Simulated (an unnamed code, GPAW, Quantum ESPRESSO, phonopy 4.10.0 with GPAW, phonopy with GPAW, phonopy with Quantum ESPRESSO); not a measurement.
# BiAs (F-43m): frozen phonons in the unit cell, part 2 of 2

Is this structure of BiAs (F-43m) stable at the zone centre, and do the programs agree?

Quantum ESPRESSO 7.5; DFT LDA, scalar-relativistic, plane waves, PseudoDojo norm-conserving pseudopotentials (first level; the others are named where they enter).

So far, highest optical zone-centre mode (no LO-TO term) (cm⁻¹): step 5 (from forces to phonons, Quantum ESPRESSO LDA (own cell)) 161.

The structure was built from a prototype and need not be the compound's stable phase.

## Step 8: Force constants by phonopy, GPAW LDA (own cell)

Level of this step: DFT LDA, scalar-relativistic, plane waves, GPAW PAW setups (phonopy 4.10.0 with GPAW).

phonons.py

```python
import numpy as np
import phonopy

ph = phonopy.load('phonopy_disp.yaml', produce_fc=False, is_nac=False)
f = np.load('forces.npy')
ph.forces = f - f.mean(axis=1, keepdims=True)
ph.produce_force_constants()
ph.symmetrize_force_constants()
ph.run_qpoints([[0, 0, 0]])
print('THz', np.round(ph.qpoints.frequencies[0], 3))
ph.set_irreps([0, 0, 0], degeneracy_tolerance=0.05)
ph.show_irreps()
```

The run is started by

```sh
$ python phonons.py
```

What it wrote:

```text
THz [-0.     0.     0.     4.818  4.818  4.818]

-------------------------------
  Irreducible representations
-------------------------------
q-point: [0. 0. 0.]
Point group: -43m
Point group at q-point: -43m

Original rotation matrices:

     1         2         3         4         5         6
 --------  --------  --------  --------  --------  --------
  1  0  0   0  1  0   0  0  1  -1 -1 -1  -1 -1 -1   1  0  0
  0  1  0   0  0  1  -1 -1 -1   1  0  0   0  0  1  -1 -1 -1
  0  0  1  -1 -1 -1   1  0  0   0  1  0   0  1  0   0  0  1

     7         8         9        10        11        12
 --------  --------  --------  --------  --------  --------
  0  1  0   0  0  1  -1 -1 -1   1  0  0   0  1  0   0  0  1
  1  0  0   0  1  0   1  0  0   0  1  0   0  0  1  -1 -1 -1
 -1 -1 -1   1  0  0   0  0  1  -1 -1 -1   1  0  0   0  1  0

    13        14        15        16        17        18
 --------  --------  --------  --------  --------  --------
  1  0  0   0  1  0   0  0  1  -1 -1 -1   0  1  0   0  0  1
 -1 -1 -1   1  0  0   0  1  0   0  0  1  -1 -1 -1   1  0  0
  0  1  0   0  0  1  -1 -1 -1   1  0  0   0  0  1  -1 -1 -1

    19        20        21        22        23        24
 --------  --------  --------  --------  --------  --------
 -1 -1 -1   1  0  0   0  0  1  -1 -1 -1   1  0  0   0  1  0
  0  1  0   0  0  1   1  0  0   0  1  0   0  0  1  -1 -1 -1
  1  0  0   0  1  0   0  1  0   0  0  1  -1 -1 -1   1  0  0

Transformation matrix:

 0.000  0.500  0.500
-0.500 -0.500  0.000
 0.500  0.000  0.500

Rotation matrices after transformation matrix:

     E        S4        C2        S4        C2        sgd
 --------  --------  --------  --------  --------  --------
  1  0  0   0  1  0  -1  0  0   0 -1  0   1  0  0   0  1  0
  0  1  0  -1  0  0   0 -1  0   1  0  0   0 -1  0   1  0  0
  0  0  1   0  0 -1   0  0  1   0  0 -1   0  0 -1   0  0  1

    C2        sgd       C3        sgd       C3        S4
 --------  --------  --------  --------  --------  --------
 -1  0  0   0 -1  0   0  0  1   0  0 -1   0  0  1   0  0 -1
  0  1  0  -1  0  0   1  0  0   0  1  0  -1  0  0   0 -1  0
  0  0 -1   0  0  1   0  1  0  -1  0  0   0 -1  0   1  0  0

    C3        sgd       C3        S4        C3        S4
 --------  --------  --------  --------  --------  --------
  0  0 -1   0  0  1   0  0 -1   0  0  1   0  1  0  -1  0  0
  1  0  0   0  1  0  -1  0  0   0 -1  0   0  0  1   0  0 -1
  0 -1  0   1  0  0   0  1  0  -1  0  0   1  0  0   0  1  0

    C3        sgd       C3        sgd       C3        S4
 --------  --------  --------  --------  --------  --------
  0 -1  0   1  0  0   0 -1  0   1  0  0   0  1  0  -1  0  0
  0  0  1   0  0 -1   0  0 -1   0  0  1   0  0 -1   0  0  1
 -1  0  0   0 -1  0   1  0  0   0  1  0  -1  0  0   0 -1  0

Character table:

  1 (  -0.000): T2
    ( 3,   0.0) ( 1, 180.0) ( 1, 180.0) ( 1, 180.0) ( 1, 180.0) ( 1,   0.0)
    ( 1, 180.0) ( 1,   0.0) ( 0,   0.0) ( 1,   0.0) ( 0,   0.0) ( 1, 180.0)
    ( 0,   0.0) ( 1,   0.0) ( 0,   0.0) ( 1, 180.0) ( 0,   0.0) ( 1, 180.0)
    ( 0,   0.0) ( 1,   0.0) ( 0,   0.0) ( 1,   0.0) ( 0,   0.0) ( 1, 180.0)

  4 (   4.818): T2
    ( 3,   0.0) ( 1, 180.0) ( 1, 180.0) ( 1, 180.0) ( 1, 180.0) ( 1,   0.0)
    ( 1, 180.0) ( 1,   0.0) ( 0,   0.0) ( 1,   0.0) ( 0,   0.0) ( 1, 180.0)
    ( 0,   0.0) ( 1,   0.0) ( 0,   0.0) ( 1, 180.0) ( 0,   0.0) ( 1, 180.0)
    ( 0,   0.0) ( 1,   0.0) ( 0,   0.0) ( 1,   0.0) ( 0,   0.0) ( 1, 180.0)
```

Worked out from the results:

```
highest optical zone-centre mode (no LO-TO term) : 160.7 cm⁻¹
lowest optical zone-centre mode                  : 160.7 cm⁻¹
```

No LO-TO term; unit eigenvectors of the mass-weighted matrix. Modes at Γ, with each element's share of the kinetic energy:

```tsv
mode	frequency (cm⁻¹)	symmetry	Bi %	As %
1	0.0	T2	74	26
2	0.0	T2	74	26
3	0.0	T2	74	26
4	160.7	T2	26	74
5	160.7	T2	26	74
6	160.7	T2	26	74
```

The highest optical mode goes from 161.1 cm⁻¹ in the first level to 160.7 cm⁻¹, in a cell 0.3 % smaller.

## Step 9: Side by side: Quantum ESPRESSO LDA PseudoDojo 68 (own cell) and GPAW LDA 500 (own cell)

Modes are matched by rank at each shared wavevector, so modes of unlike symmetry can be paired where their order differs.

Numbers from this step:

```
root-mean-square difference : 0.37 cm⁻¹
largest difference          : 0.37 cm⁻¹
```

Mode numbers are those of the first run; the acoustic modes at Γ are left out. Frequencies side by side, by row:

```tsv
q (reciprocal lattice)	mode	Quantum ESPRESSO LDA PseudoDojo 68 (own cell) (cm⁻¹)	GPAW LDA 500 (own cell) (cm⁻¹)
0 0 0	4	161.1	160.7
0 0 0	5	161.1	160.7
0 0 0	6	161.1	160.7
```

The largest difference on the solved modes is 0.37 cm⁻¹, 0.23 % of the first level's highest frequency.

## Step 10: Forces on displaced atoms, GPAW LDA dzp

Atomic orbitals (dzp) on a grid make a smaller and less complete basis than plane waves.

This step: DFT LDA, scalar-relativistic, numerical atomic orbitals (dzp), GPAW PAW setups (GPAW 26.7.0).

forces.py

```python
import os
import numpy as np
from ase.io import read, write
from gpaw import GPAW, FermiDirac
from glob import glob
from ase.parallel import parprint, world

def calculator(label):
    return GPAW(mode='lcao', basis='dzp', h=0.14, xc='LDA', kpts={'size': (12, 12, 12), 'gamma': True},
                occupations=FermiDirac(0.1), convergence={'density': 1e-7}, maxiter=200, txt=label + '.txt')

forces = []
for name in sorted(glob('POSCAR-*')):
    atoms = read(name, format='vasp')
    atoms.calc = calculator(name.replace('POSCAR', 'disp'))
    forces.append(atoms.get_forces())
    parprint(name, 'energy', round(atoms.get_potential_energy(), 6), 'eV  largest force', round(float(abs(forces[-1]).max()), 5), 'eV/A', flush=True)
if world.rank == 0:
    np.save('forces.npy', np.array(forces))
```

POSCAR

```
Bi As
 1.0000000000000000
     0.0000000000000000    3.2722729999999993    3.2722729999999993
     3.2722729999999993    0.0000000000000000    3.2722729999999989
     3.2722729999999993    3.2722729999999989    0.0000000000000000
 Bi  As 
   1   1
Direct
  0.0000000000000000  0.0000000000000000 -0.0000000000000000
  0.2500000000000000  0.2499999999999999  0.2500000000000001
```

displace.py

```python
import phonopy
from phonopy.interface.calculator import read_crystal_structure, write_supercells_with_displacements

cell, info = read_crystal_structure('POSCAR', interface_mode='vasp')
ph = phonopy.Phonopy(cell, supercell_matrix=[1, 1, 1], primitive_matrix='P')
ph.generate_displacements(distance=0.02)
write_supercells_with_displacements('vasp', ph.supercell, ph.supercells_with_displacements)
ph.save('phonopy_disp.yaml')
print(len(ph.supercells_with_displacements), 'displaced supercells of', len(ph.supercell), 'atoms')
```

The run is started by

```sh
$ python displace.py
$ mpirun -n 4 gpaw python forces.py
```

What it wrote:

```text
POSCAR-001 energy -9.011681 eV  largest force 0.07876 eV/A
POSCAR-002 energy -9.011584 eV  largest force 0.0813 eV/A
```

Worked out from the results:

* net force left over, by displaced cell: 0.00332, 0.00266 eV/Å

The largest force component is 0.081 eV/Å.

## Step 11: Force constants by phonopy, GPAW LDA dzp

phonons.py is that of step 8.

The run is started by

```sh
$ python phonons.py
```

What it wrote:

```text
THz [0.    0.    0.    4.961 4.961 4.961]

-------------------------------
  Irreducible representations
-------------------------------
q-point: [0. 0. 0.]
Point group: -43m
Point group at q-point: -43m

Original rotation matrices:

     1         2         3         4         5         6
 --------  --------  --------  --------  --------  --------
  1  0  0   0  1  0   0  0  1  -1 -1 -1  -1 -1 -1   1  0  0
  0  1  0   0  0  1  -1 -1 -1   1  0  0   0  0  1  -1 -1 -1
  0  0  1  -1 -1 -1   1  0  0   0  1  0   0  1  0   0  0  1

     7         8         9        10        11        12
 --------  --------  --------  --------  --------  --------
[...]
13        14        15        16        17        18
 --------  --------  --------  --------  --------  --------
[...]
19        20        21        22        23        24
[...]
Transformation matrix:

 0.000  0.500  0.500
-0.500 -0.500  0.000
 0.500  0.000  0.500

Rotation matrices after transformation matrix:

     E        S4        C2        S4        C2        sgd
[...]
C2        sgd       C3        sgd       C3        S4
[...]
C3        sgd       C3        S4        C3        S4
 --------  --------  --------  --------  --------  --------
[...]
C3        sgd       C3        sgd       C3        S4
 --------  --------  --------  --------  --------  --------
[...]
0  0  1   0  0 -1   0  0 -1   0  0  1   0  0 -1   0  0  1
 -1  0  0   0 -1  0   1  0  0   0  1  0  -1  0  0   0 -1  0

Character table:

  1 (  -0.000): T2
    ( 3,   0.0) ( 1, 180.0) ( 1, 180.0) ( 1, 180.0) ( 1, 180.0) ( 1,   0.0)
    ( 1, 180.0) ( 1,   0.0) ( 0,   0.0) ( 1,   0.0) ( 0,   0.0) ( 1, 180.0)
    ( 0,   0.0) ( 1,   0.0) ( 0,   0.0) ( 1, 180.0) ( 0,   0.0) ( 1, 180.0)
[...]
4 (   4.961): T2
[...]
( 0,   0.0) ( 1,   0.0) ( 0,   0.0) ( 1, 180.0) ( 0,   0.0) ( 1, 180.0)
    ( 0,   0.0) ( 1,   0.0) ( 0,   0.0) ( 1,   0.0) ( 0,   0.0) ( 1, 180.0)
```

Numbers from this step:

```
highest optical zone-centre mode (no LO-TO term) : 165.5 cm⁻¹
lowest optical zone-centre mode                  : 165.5 cm⁻¹
```

No LO-TO term; unit eigenvectors of the mass-weighted matrix. The modes at Γ (shares of kinetic energy by element, %):

```tsv
mode	frequency (cm⁻¹)	symmetry	Bi %	As %
1	0.0	T2	74	26
2	0.0	T2	74	26
3	0.0	T2	74	26
4	165.5	T2	26	74
5	165.5	T2	26	74
6	165.5	T2	26	74
```

The highest optical mode goes from 161 cm⁻¹ in the first level to 165 cm⁻¹ in the same cell.

## Step 12: The two compared: Quantum ESPRESSO LDA PseudoDojo 68 (own cell) and GPAW LDA dzp

Numbers from this step:

- root-mean-square difference: 4.4 cm⁻¹
- largest difference: 4.4 cm⁻¹

Optical modes, paired by symmetry label. Frequencies side by side, by row:

```tsv
q (reciprocal lattice)	mode	Quantum ESPRESSO LDA PseudoDojo 68 (own cell) (cm⁻¹)	GPAW LDA dzp (cm⁻¹)
0 0 0	4	161.1	165.5
0 0 0	5	161.1	165.5
0 0 0	6	161.1	165.5
```

The largest difference on the solved modes is 4.4 cm⁻¹, 2.7 % of the first level's highest frequency, on a mode that goes from 161 to 165 cm⁻¹.

## Step 13: The ladder

Results are set side by side.

Optical modes at the zone centre, no LO-TO term. Levels:

```tsv
level	volume (Å³/atom)	highest (cm⁻¹)	median (cm⁻¹)	lowest optical (cm⁻¹)	imaginary modes
Quantum ESPRESSO LDA PseudoDojo 68 (own cell)	35.04	161.1	161.1	161.1	0
GPAW LDA 500 (own cell)	34.95	160.7	160.7	160.7	0
GPAW LDA dzp	35.04	165.5	165.5	165.5	0
```

The highest mode spans 160.7 to 165.5 cm⁻¹ over the rows.

## Step 14: What came out

* space group after relaxation: F-43m
* highest and lowest optical mode, Quantum ESPRESSO LDA PseudoDojo 68 (own cell): 161 and 161 cm⁻¹
* highest and lowest optical mode, GPAW LDA 500 (own cell): 161 and 161 cm⁻¹
* highest and lowest optical mode, GPAW LDA dzp: 166 and 166 cm⁻¹
* highest optical zone-centre mode (no LO-TO term) (first level): 161.1 cm⁻¹

What this shows: With Quantum ESPRESSO LDA the optical modes of BiAs at the zone centre lie at 161 cm⁻¹, so it is stable at Γ. In the first level's cell, GPAW LDA dzp misses Quantum ESPRESSO LDA PseudoDojo 68 by 2.7 % of its highest frequency (root mean square). Each in its own relaxed cell, GPAW LDA 500 misses Quantum ESPRESSO LDA PseudoDojo 68 by 0.23 % of its highest frequency (root mean square). GPAW LDA 500 (own cell) and GPAW LDA dzp stand 3.0 % apart by the same measure. Where modes are paired by rank, a crossing of modes can hide larger changes than these shares show. No row of the table has an imaginary mode at the zone centre; other wavevectors were not solved. These are harmonic frequencies at zero temperature: anharmonic shifts and linewidths and thermal expansion are left out. Spin-orbit coupling is left out, which can matter for the heavy elements here. The functional closes or nearly closes the gap here, so the crystal was run with smearing as for a metal, whatever it is in nature. The unnamed code's run uses PAW files made for PBE under another functional. The structure is a hypothetical one, built on a prototype. The electrons are smeared by 0.1 eV in the forces, which acts like an electron temperature; in a metal or semimetal, modes can move by several per cent with it and with the k mesh.

[Host names and launcher messages were left out of these logs when they were recorded.]

[Logs are printed without paths, hosts, clocks, repeated set-up lines and the standing remarks that a program may print on its own settings, such as how far it seeks lower states.]

[Hosts, paths, dates, database ids (printed as entryN), source tags and the programs' standing remarks are cut or masked in the printed files.]
